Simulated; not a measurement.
# Electron–phonon scattering in ScSiB in the AlB2 type, part 2 of 3

Question: is the lattice of ScSiB in the AlB2 type stable, and if so, what are its coupling constant and resistivity?

DFT PBE, scalar-relativistic, plane waves, PAW; PAW set soft_1.

So far. Step 3 (Relaxing cell and atoms): The largest force is now zero by symmetry and the largest stress component 0.0069 GPa. Step 4 (Tight relaxation): The largest force is now zero by symmetry and the largest stress component 0.0092 GPa, small enough for phonons. The relaxed cell has a = 3.477, c = 3.739 Å (conventional setting).

The structure was built from a prototype and need not be the compound's stable phase.

## Step 5: Phonons by linear response: q 2×2×2, k 6×6×4

Before any scattering is computed, the phonons show whether the structure is a minimum.

Input file input.yaml:

```yaml
crystal:
  lattice:
    - [3.4767472544, 0.0, 0.0]
    - [-1.7383736272, 3.0109514449, 0.0]
    - [0.0, 0.0, 3.738589234]
  atoms:
    - { symbol: Sc, position: [0.0, 0.0, 0.0] }
    - { symbol: B, position: [0.3333333333, 0.6666666667, 0.5] }
    - { symbol: Si, position: [0.6666666667, 0.3333333333, 0.5] }
kpoints:
  mp_grid: { grid: [6, 6, 4] }
hamiltonian:
  xc: pbe
  pseudopotentials: { kind: paw, paw: { folder: soft_1 } }
scf:
  occupations: { method: methfessel_paxton, width: 0.2 }
output:
  eigenvalues: true
phonons:
  method: dfpt
  qmesh: [2, 2, 2]
  temperatures: { t_max: 1000, t_step: 50 }
  qpath:
    path:
      - [[0.0, 0.0, 0.0], [0.5, 0.0, 0.0], [0.33333333, 0.33333333, 0.0], [0.0, 0.0, 0.0], [0.0, 0.0, 0.5], [0.5, 0.0, 0.5], [0.33333333, 0.33333333, 0.5], [0.0, 0.0, 0.5]]
      - [[0.5, 0.0, 0.5], [0.5, 0.0, 0.0]]
      - [[0.33333333, 0.33333333, 0.5], [0.33333333, 0.33333333, 0.0]]
    npoints: 10
```

On the command line:

```bash
$ dft run input.yaml --threads 4 --pin off --max-ram 12288MiB --backend cpu --events-out ev --progress --plain --runs-dir out
```

Numbers of over 12 decimals in the logs are rounded to 6 here.

Log:

```text
Warning: phonons: the dynamical matrix that this run interpolates holds no multipole term above the dipole-dipole one, and a site of this crystal is no centre of inversion, so its interpolated transverse optical and acoustic branches and sound speeds can stay off near Gamma, and the density of states and the thermodynamics with them. What a run solves at a wave vector of phonons.qpoints, Gamma apart, where the deck admits one, is free of this, and under fd what a larger phonons.supercell samples
[...]
Crystal: 3 atoms, lattice volume = 39.137 Å³
Basis set: ecut = 420 eV, 775 PW (Γ), exchange–correlation on 48×48×50 points (8 copies of the dense FFT grid, shifted against one another)
Bands: 13, of which v1, the nominal top of the filled ones, is band 9 counted from 1 (8 counted from 0)
Symmetry: 12 space group operations
k-points: 21 of 144 (time reversal used)
[...]
SCF iter   1: F=—  HF=-2929.893594 eV  |F-HF|=—  |Δ(HF+E_count)|=         —  Δρ=4.97e-2  dr2=1.46e0  ethr=3.10e-3  ⟨swp⟩=5.0  Hψ=1586  notcnv=0
[...]
SCF iter   9: F=-2929.483958 eV  HF=-2929.483958 eV  |F-HF|=4.55e-13  |Δ(HF+E_count)|=  5.87e-11  S|Δr|=    0.00e0  Δρ=6.96e-8  dr2=9.02e-13  ethr=1.00e-12  ⟨swp⟩=5.6  Hψ=1062  notcnv=0
SCF 1 converged in 9 iterations: F = -2929.483958 eV  dr2 = 9.02e-13
[...]
SCF iter   1: F=—  HF=-2929.483958 eV  |F-HF|=—  |Δ(HF+E_count)|=         —  Δρ=2.41e-7  dr2=1.24e-11  ethr=5.14e-8  ⟨swp⟩=3.0  Hψ=2381  notcnv=0
eigensolver tolerance schedule: the retry pair's looser diagonalisation over-reported the residual by 747205.92 of it (diagonalisation noise at an unbounded share of the residual, at the tolerance the schedule requests for it); recorded, not acted on — ethr = c·dr2/N_el stays at c = 1.0e-1
[...]
SCF iter   2: F=—  HF=-2929.483958 eV  |F-HF|=—  |Δ(HF+E_count)|=   9.77e-8  S|Δr|=    0.00e0  Δρ=1.58e-7  dr2=7.39e-12  ethr=1.00e-12  ⟨swp⟩=2.0  Hψ=1019  notcnv=0
SCF iter   3: F=-2929.483958 eV  HF=-2929.483958 eV  |F-HF|=9.09e-13  |Δ(HF+E_count)|=  9.09e-13  S|Δr|=    0.00e0  Δρ=9.65e-8  dr2=2.12e-12  ethr=1.00e-12  ⟨swp⟩=1.0  Hψ=630  notcnv=0
SCF 2 converged in 3 iterations: F = -2929.483958 eV  dr2 = 2.12e-12
phonons: the bands overlap, so this run is a metal and interpolates without the dipole-dipole term. If the crystal is really an insulator or semiconductor, its LO-TO splitting is missing
NSCF: frozen V_eff on 21 k-points
[...]
DFPT response loops at q = (0, 0, 0) (fractional): preconditioner auto → Kerker (q_TF=auto, 2.397 Å⁻¹) (partly filled bands, converged f_vac=0.000); β = 1.00, the filter's whole step (`scf.mixing.beta` (0.50) is not read by the response loops under this deck's `scf.mixing.preconditioner`; to damp them name `kerker` or `kerker_dos`, under which they read `scf.mixing.beta`, and type it under 1.00, their step now; both keys bind the ground state too); Broyden in place of MSR1
[...]
SCF converged after 9 iterations
Stability not checked: this state was not tested for a lower state beside it, because cold or Methfessel-Paxton smearing, or corrected tetrahedra, fill the levels in a way that the test cannot read (fill_not_monotonic; see scf.lower_state_search)
Free energy (F): -2929.483958 eV
[...]
Internal energy: -2929.480412 eV  (E = F + TS)
E sigma→0 (E₀):  -2929.483072 eV
Entropy (-TS):   -0.003546 eV (-1.182 meV/atom)
Fermi energy:    11.972551 eV
[...]
--- Band table (eV; the first three rows and the last of 21) ---
  k-point 0: bands = [... 5 lower, 9.1842, 9.3976, 9.3976, 10.4501, 14.2993, 14.2993, 14.3858, 14.3858]
  k-point 1: bands = [... 5 lower, 6.7696, 9.7520, 9.7520, 12.6100, 12.6412, 12.6412, 14.1890, 14.1890]
  k-point 2: bands = [... 5 lower, 5.2689, 10.2294, 10.2294, 12.1175, 12.1175, 13.0683, 13.0683, 14.0250]
  k-point 20: bands = [... 5 lower, 3.5176, 6.3001, 8.9188, 9.2333, 14.6659, 15.2447, 15.4140, 15.8401]
--- Phonons (Γ-DFPT): 6 representative perturbations + reference (Σ response iterations 18) ---
  ASR residual: 5.131e-5 → 0.000e0 eV/Å²; symmetrization residual: 7.704e-7 eV/Å²
  ASR residual per site (eV/Å²): 6.67e-6 5.13e-5 2.22e-5
  Γ frequencies (cm⁻¹): 0.00 0.00 0.00 190.05 324.01 324.01 349.39 701.82 701.82
--- Phonons (arbitrary-q DFPT): 4 irreducible q on the 2×2×2 mesh ---
  q = [0.0000, 0.0000, 0.0000] (star 1, of the zone-centre solve; hermiticity 8.58e-8, symmetrization 1.43e-14): -0.00 0.00 0.00 190.05 324.01 324.01 349.39 701.82 701.82
  q = [0.0000, 0.0000, -0.5000] (star 1, 6 solved perturbations in 180 linear systems a pass and spin channel, the states on 39 of 144 k-point pairs; hermiticity 2.91e-8, symmetrization 1.20e-11): 223.30 223.30 236.18 236.18 256.08 299.74 313.85 736.93 736.93
  q = [0.0000, -0.5000, 0.0000] (star 3, 9 solved perturbations on 39 of 144 k-point pairs; hermiticity 1.06e-5, symmetrization 1.49e-6): 169.89 223.85 250.92 282.36 302.06 305.31 478.19 689.87 691.64
[...]
sum rule: each row above includes the acoustic sum rule's correction from the zone centre's row sums; it moved no ω² by more than (1.14 cm⁻¹)²
  mesh force constants: q→R imaginary residual 1.18e-17; ASR residual 5.131e-5 → 0.000e0 eV/Å²; symmetrization residual 1.421e-14 eV/Å²
  interpolated dispersion: 93 rows × 9 modes
  density of states and harmonic sums: on the 20×20×18 q-mesh, interpolated from the force constants of a 2×2×2 supercell (no non-analytic term)
  largest difference from the sums on the solved wave vectors: F 5.33e-2 eV, S 8.56e-5 and C_V 3.23e-5 eV/K
  zero-point energy: 0.208544 eV/cell   skipped modes (ω ≤ 0): 3   left out of the sums: 4.63e-5 of the cell's modes: C_V's classical limit lies that fraction below 3 k_B per atom; for a crystal, a wire or a layer, F and S can be off by more, and a phonons.interpolated_qmesh denser along its periods is the remedy for the sampling
```

Elapsed: 11 s, on 4 threads of INTEL XEON PLATINUM 8581C at 2.10GHz (Emerald Rapids), shared host; peak memory 0.51 GiB.

This step gave:

| Property | Result |
| --- | --- |
| zero point energy | 0.2085 eV/cell |
| share of imaginary modes in the plain interpolation between solved wavevectors | 0 |
| highest frequency, solved or plainly interpolated | 736.9 cm⁻¹ |
| Debye temperature (second moment) | 778 K |

Solved on the 2×2×2 mesh alone; all other wavevectors are interpolated. The phonon branches at the labelled points (cm⁻¹):

| point | branch 1 | branch 2 | branch 3 | branch 4 | branch 5 | branch 6 | branch 7 | branch 8 | branch 9 |
| --- | --- | --- | --- | --- | --- | --- | --- | --- | --- |
| Γ | 0 | 0 | 0 | 190 | 324 | 324 | 349 | 702 | 702 |
| halfway | 140 | 148 | 218 | 234 | 306 | 336 | 380 | 697 | 701 |
| M | 170 | 224 | 251 | 282 | 302 | 305 | 478 | 690 | 692 |
| halfway | 195 | 238 | 244 | 284 | 295 | 330 | 470 | 670 | 709 |
| K | 220 | 232 | 269 | 272 | 288 | 358 | 462 | 658 | 716 |
| halfway | 168 | 168 | 222 | 244 | 312 | 331 | 393 | 692 | 704 |
| Γ | 0 | 0 | 0 | 190 | 324 | 324 | 349 | 702 | 702 |
| halfway | 124 | 124 | 160 | 259 | 300 | 300 | 337 | 720 | 720 |
| A | 223 | 223 | 236 | 236 | 256 | 300 | 314 | 737 | 737 |
| halfway | 199 | 236 | 238 | 264 | 312 | 341 | 365 | 710 | 726 |
| L | 183 | 237 | 248 | 292 | 323 | 362 | 483 | 659 | 714 |
| halfway | 184 | 215 | 245 | 331 | 345 | 360 | 472 | 656 | 711 |
| H | 183 | 205 | 244 | 340 | 356 | 394 | 454 | 650 | 707 |
| halfway | 196 | 223 | 237 | 298 | 317 | 346 | 381 | 702 | 723 |
| A | 223 | 223 | 236 | 236 | 256 | 300 | 314 | 737 | 737 |
| jump to L | 183 | 237 | 248 | 292 | 323 | 362 | 483 | 659 | 714 |
| halfway | 196 | 208 | 254 | 302 | 304 | 331 | 481 | 675 | 703 |
| M | 170 | 224 | 251 | 282 | 302 | 305 | 478 | 690 | 692 |
| jump to H | 183 | 205 | 244 | 340 | 356 | 394 | 454 | 650 | 707 |
| halfway | 196 | 231 | 234 | 316 | 325 | 380 | 458 | 654 | 712 |
| K | 220 | 232 | 269 | 272 | 288 | 358 | 462 | 658 | 716 |

The phonon branches as a text plot (rows in cm⁻¹):

```
    722 |         *****       **************************    *****
    691 |*********    ********        *         **      ****
    660 |         ****                 *********      ***   *****
    629 |
    599 |
    568 |
    537 |
    507 |
    476 |      ******                   ****          ******    *
    445 |     *      **                *    ****            ****
    415 |    *         *                        *
    384 |   *           *             *     ***  *          ****
    353 |***      ****   ******      **************   **    *   *
    322 |******  *    **********************   ***********  ***
    292 |   **********         ******  ***       ** ********   **
    261 |    ***** *****       * ** *** ***        ***  ****   **
    230 |  *** ***********    *   **********************  *******
    200 |***  *   ** *** *****  **  ****   *********  ****  ****
    169 |    *****      *      **       *******           **
    138 |   *            *    **
    107 | **              *   *
     77 | *               ** *
     46 |*                 * *
     15 |                   *
         Γ      M   K       Γ     A      L   H      A|L   M|H   K
```

Lowest modes at the softest wavevector of the mesh. Modes at q = (0.500, 0.500, 0.000), with each element's share of the kinetic energy:

| mode | frequency (cm⁻¹) | Sc % | B % | Si % |
| --- | --- | --- | --- | --- |
| 1 | 169.9 | 80 | 5 | 15 |
| 2 | 223.9 | 50 | 11 | 38 |
| 3 | 250.9 | 99 | 0 | 1 |
| 4 | 282.4 | 0 | 75 | 25 |
| 5 | 302.1 | 49 | 14 | 37 |
| 6 | 305.3 | 20 | 19 | 61 |

Displacements in mode 1 (169.9 cm⁻¹), the largest set to 1, in the home cell:
```
Sc1  0.58  1.00  0.00
B2  -0.29 -0.50  0.00
Si3  0.32  0.55  0.00
```

Displacements in mode 6 (305.3 cm⁻¹), the largest set to 1, in the home cell:
```
Sc1  0.26  0.45  0.00
B2   0.52  0.90  0.00
Si3 -0.58 -1.00  0.00
```

Among the solved wavevectors the lowest mode, translations apart, is 170 cm⁻¹, so these are real on this k mesh.

## Step 6: Coupling and resistivity: q 2×2×2, k 6×6×4, scattering 8×8×8

A first run on coarse meshes.

input.yaml, as its differences from that of step 5:

```diff
@@ -28 +28,6 @@
     npoints: 10
+  electrical_resistivity:
+    mesh: [8, 8, 8]
+    temperatures: [20.0, 50.0, 77.0, 100.0, 150.0, 200.0, 300.0, 400.0, 600.0, 800.0]
+  superconductivity: { mesh: [8, 8, 8], eliashberg_equations: false }
+  electron_occupations: "off"
```

Log:

```text
[...]
Crystal: 3 atoms, lattice volume = 39.137 Å³
Basis set: ecut = 420 eV, 775 PW (Γ), exchange–correlation on 48×48×50 points (8 copies of the dense FFT grid, shifted against one another)
Bands: 13, of which v1, the nominal top of the filled ones, is band 9 counted from 1 (8 counted from 0)
Symmetry: 12 space group operations
k-points: 21 of 144 (time reversal used)
[...]
SCF iter   1: F=—  HF=-2929.893594 eV  |F-HF|=—  |Δ(HF+E_count)|=         —  Δρ=4.97e-2  dr2=1.46e0  ethr=3.10e-3  ⟨swp⟩=5.0  Hψ=1586  notcnv=0
[...]
SCF iter   9: F=-2929.483958 eV  HF=-2929.483958 eV  |F-HF|=4.55e-13  |Δ(HF+E_count)|=  5.87e-11  S|Δr|=    0.00e0  Δρ=6.96e-8  dr2=9.02e-13  ethr=1.00e-12  ⟨swp⟩=5.6  Hψ=1062  notcnv=0
SCF 1 converged in 9 iterations: F = -2929.483958 eV  dr2 = 9.02e-13
[...]
SCF iter   3: F=-2929.483958 eV  HF=-2929.483958 eV  |F-HF|=9.09e-13  |Δ(HF+E_count)|=  9.09e-13  S|Δr|=    0.00e0  Δρ=9.65e-8  dr2=2.12e-12  ethr=1.00e-12  ⟨swp⟩=1.0  Hψ=630  notcnv=0
SCF 2 converged in 3 iterations: F = -2929.483958 eV  dr2 = 2.12e-12
[...]
SCF iter   1: F=—  HF=-2929.893594 eV  |F-HF|=—  |Δ(HF+E_count)|=         —  Δρ=4.97e-2  dr2=1.46e0  ethr=3.10e-3  ⟨swp⟩=5.0  Hψ=1586  notcnv=0
[...]
SCF iter   9: F=-2929.483958 eV  HF=-2929.483958 eV  |F-HF|=0.00e0  |Δ(HF+E_count)|=  5.64e-11  S|Δr|=    0.00e0  Δρ=6.91e-8  dr2=8.83e-13  ethr=1.00e-12  ⟨swp⟩=3.0  Hψ=637  notcnv=0
SCF 3 converged in 9 iterations: F = -2929.483958 eV  dr2 = 8.83e-13
[...]
SCF converged after 9 iterations
[...]
Free energy (F): -2929.483958 eV
[...]
Internal energy: -2929.480412 eV  (E = F + TS)
E sigma→0 (E₀):  -2929.483072 eV
Entropy (-TS):   -0.003546 eV (-1.182 meV/atom)
Fermi energy:    11.972551 eV
[...]
--- Band table (eV; the first three rows and the last of 21) ---
  k-point 0: bands = [... 5 lower, 9.1842, 9.3976, 9.3976, 10.4501, 14.2993, 14.2993, 14.3858, 14.3858]
  k-point 1: bands = [... 5 lower, 6.7696, 9.7520, 9.7520, 12.6100, 12.6412, 12.6412, 14.1890, 14.1890]
  k-point 2: bands = [... 5 lower, 5.2689, 10.2294, 10.2294, 12.1175, 12.1175, 13.0683, 13.0683, 14.0250]
  k-point 20: bands = [... 5 lower, 3.5176, 6.3001, 8.9188, 9.2333, 14.6659, 15.2447, 15.4140, 15.8401]
[...]
ASR residual: 4.529e-5 → 0.000e0 eV/Å²; symmetrization residual: 2.421e-7 eV/Å²
  ASR residual per site (eV/Å²): 5.37e-6 4.53e-5 2.25e-5
  Γ frequencies (cm⁻¹): 0.00 0.00 0.00 190.05 324.01 324.01 349.39 701.82 701.82
--- Phonons (arbitrary-q DFPT): 4 irreducible q on the 2×2×2 mesh ---
[...]
interpolated dispersion: 93 rows × 9 modes
[...]
--- Electrical resistivity: potentials and phonons of a 2×2×2 supercell ---
  scattering by harmonic phonons alone, with no dipole-dipole term; scattering by other electrons, impurities, surfaces and spin disorder is left out, and so is spin–orbit coupling
  the resistivity is that of a variational response, whose dependence on the energy is improved iteratively
  at the Fermi level of each mesh (of a tensor a third of its trace):
           mesh   spin    states/(eV spin)  plasma energy (eV)         λ      λ_tr    ħω_log (meV)
          8×8×8                     0.1763              2.7587    0.1144    0.1212          33.474
          4×4×4                     0.1565              2.8273    0.1099    0.1201          34.232
  resistivity on the deck's mesh, µΩ·cm:
     T (K)       trace/3  mesh converged            xx            yy            zz    lowest order   relaxation time
     20.00     6.2486e-4              no     2.4569e-4     2.4569e-4     1.3832e-3       1.1816e-2         6.9514e-4
     50.00     1.7067e-1              no     8.6708e-2     8.6708e-2     3.3860e-1       3.3685e-1         1.6798e-1
     77.00      1.0187e0              no     5.8028e-1     5.8028e-1      1.8954e0        1.4571e0          1.0014e0
    100.00      2.3327e0              no      1.3807e0      1.3807e0      4.2368e0        2.9612e0          2.3009e0
    150.00      6.2319e0              no      3.7739e0      3.7739e0      1.1148e1        7.0366e0          6.1695e0
    200.00      1.0651e1              no      6.5063e0      6.5062e0      1.8941e1        1.1586e1          1.0557e1
    300.00      1.9962e1              no      1.2357e1      1.2357e1      3.5171e1        2.1577e1          1.9790e1
    400.00      2.9586e1              no      1.8500e1      1.8500e1      5.1757e1        3.2608e1          2.9324e1
    600.00      4.8940e1              no      3.1004e1      3.1004e1      8.4811e1        5.6541e1          4.8488e1
    800.00      6.7576e1              no      4.3248e1      4.3248e1      1.1623e2        8.1752e1          6.6934e1
  mean free path at 20 K (of a tensor a third of its trace): 2719580 nm by what each carries, 1054213 by the Fermi surface alone
  Hall coefficient in a weak field at 20 K (a third of the trace): -8.335e-9 m³/C (how far it moves between the two finest meshes is not known); by each state's relaxation time: -8.003e-9 m³/C; by a constant relaxation time: -2.165e-9 m³/C
[...]
the resistivity times a path that all electrons share, by the Fermi surface of the deck's mesh alone (a third of the trace): 4.593e-15 Ω·m²
  not converged in the mesh (λ; λ_tr; the resistivity at 20 K by 98.11 %; the resistivity at 50 K by 79.42 %; the resistivity at 77 K by 66.25 %; the resistivity at 100 K by 61.62 %; the resistivity at 150 K by 57.95 %; the resistivity at 200 K by 57.67 %; the resistivity at 300 K by 57.29 %; the resistivity at 400 K by 57.18 %; the resistivity at 600 K by 52.89 %; the resistivity at 800 K by 49.22 %): between neighb [...]
  vibrations of 8 cells: unjudged by the run; compare a larger repeat
  the changes of the potential over all sites missed a rigid shift's by 0.00 % (the site terms' by 0.05 %)
  between the force constants' wavevectors the phonons are obtained by Fourier interpolation alone: phonons.electron_occupations is off
--- Superconductivity: potentials and phonons of a 2×2×2 supercell ---
  pairing by harmonic phonons, in the closed forms alone; spin fluctuations are left out, and so is spin–orbit coupling
           mesh         λ    ħω_log (meV)  μ* declared at (meV)
          8×8×8    0.1144          33.474               42.554
          4×4×4    0.1099          34.232               42.180
  λ by the species' shares of the modes' patterns: Sc 0.0501, B 0.0328, Si 0.0316
  transition temperature on the deck's mesh (K), isotropic and anisotropic, restricted to the Fermi surface (FSR) and over the full bandwidth (FBW), and the last with the density of states resolved in a narrower window:
        μ*   McMillan   Allen–Dynes      iso. FSR      iso. FBW    aniso. FSR    aniso. FBW  narrow window
      0.08      0.000         0.000             -             -             -             -              -
      0.10      0.000         0.000             -             -             -             -              -
      0.12          -             -             -             -             -             -              -
      0.13          -             -             -             -             -             -              -
      0.14          -             -             -             -             -             -              -
      0.16          -             -             -             -             -             -              -
      0.20          -             -             -             -             -             -              -
  not judged without the Eliashberg equations: between neighbouring meshes, the two finest first, λ moves by 3.97 %
  vibrations of 8 cells: unjudged by the run; compare a larger repeat
[...]
```

Run time: 20 s. Hardware: 4 threads; peak memory 0.7 GiB; 68 s of CPU time.

This step gave:

- resistivity at 300 K: 19.96 μΩ cm, mean of the axes
- coupling constant λ: 0.1144
- density of states at the Fermi level: 0.1763 states/eV a spin and cell
- log mean phonon energy ħω_log: 33.47 meV
- transport coupling constant λ_tr: 0.1214, 0.1214, 0.1209 (xx, yy, zz)
- Drude plasma energy: 3.111, 3.111, 1.862 eV (xx, yy, zz)
- resistivity times mean free path: 32.36, 32.36, 73.05 × 10⁻¹⁶ Ω m² (xx, yy, zz)
- second-moment phonon energy ħω₂: 42.55 meV

The Eliashberg function α²F has structure finer than the step of the table below, so its rows give means over 2.5 meV, whole bins alone (the curve runs from 0.357 to 91.0 meV). Peaks (meV: height): α²F 23.20: 0.130, 27.48: 0.114, 29.62: 0.178, 40.33: 0.0855, 88.16: 0.219; α²F tr 23.20: 0.134, 27.48: 0.127, 29.62: 0.199, 38.19: 0.0835, 88.16: 0.175.

Table of Eliashberg function α²F by phonon energy; means over each step:

| phonon energy (meV) | α²F | α²F tr |
| --- | --- | --- |
| 2.5 | 0 | 0 |
| 5.0 | 8.2e-5 | 1.1e-4 |
| 7.5 | 3.7e-4 | 6.5e-4 |
| 10.0 | 0.00148 | 0.00223 |
| 12.5 | 0.00274 | 0.00279 |
| 15.0 | 0.00427 | 0.00325 |
| 17.5 | 0.00680 | 0.00503 |
| 20.0 | 0.0131 | 0.0121 |
| 22.5 | 0.0574 | 0.0600 |
| 25.0 | 0.0471 | 0.0499 |
| 27.5 | 0.0833 | 0.0937 |
| 30.0 | 0.0931 | 0.105 |
| 32.5 | 0.0240 | 0.0311 |
| 35.0 | 0.0290 | 0.0386 |
| 37.5 | 0.0553 | 0.0629 |
| 40.0 | 0.0767 | 0.0737 |
| 42.5 | 0.0655 | 0.0578 |
| 45.0 | 0.0312 | 0.0319 |
| 47.5 | 0.00755 | 0.0101 |
| 50.0 | 0.00512 | 0.00650 |
| 52.5 | 0.00526 | 0.00639 |
| 55.0 | 0.00638 | 0.00824 |
| 57.5 | 0.00986 | 0.0130 |
| 60.0 | 7.6e-4 | 8.4e-4 |
| 62.5 | 0 | 0 |
| 65.0 | 0 | 0 |
| 67.5 | 0 | 0 |
| 70.0 | 0 | 0 |
| 72.5 | 0 | 0 |
| 75.0 | 0 | 0 |
| 77.5 | 0 | 0 |
| 80.0 | 0.00267 | 0.00456 |
| 82.5 | 0.0237 | 0.0339 |
| 85.0 | 0.0255 | 0.0361 |
| 87.5 | 0.145 | 0.116 |

By its own test the run is not converged in the mesh. λ = 0.114 and 20.0 μΩ cm at 300 K. The run's own test puts 57 % between its two finest meshes on the component of the resistivity at 300 K that moves most, so it is not converged.

[end of part 2 of 3]

[Logs are printed without paths, hosts, clocks, repeated set-up lines and the standing remarks that a program may print on its own settings, such as how far it seeks lower states.]

[Hosts, paths, dates, database ids (printed as entryN), source tags and the programs' standing remarks are cut or masked in the printed files.]
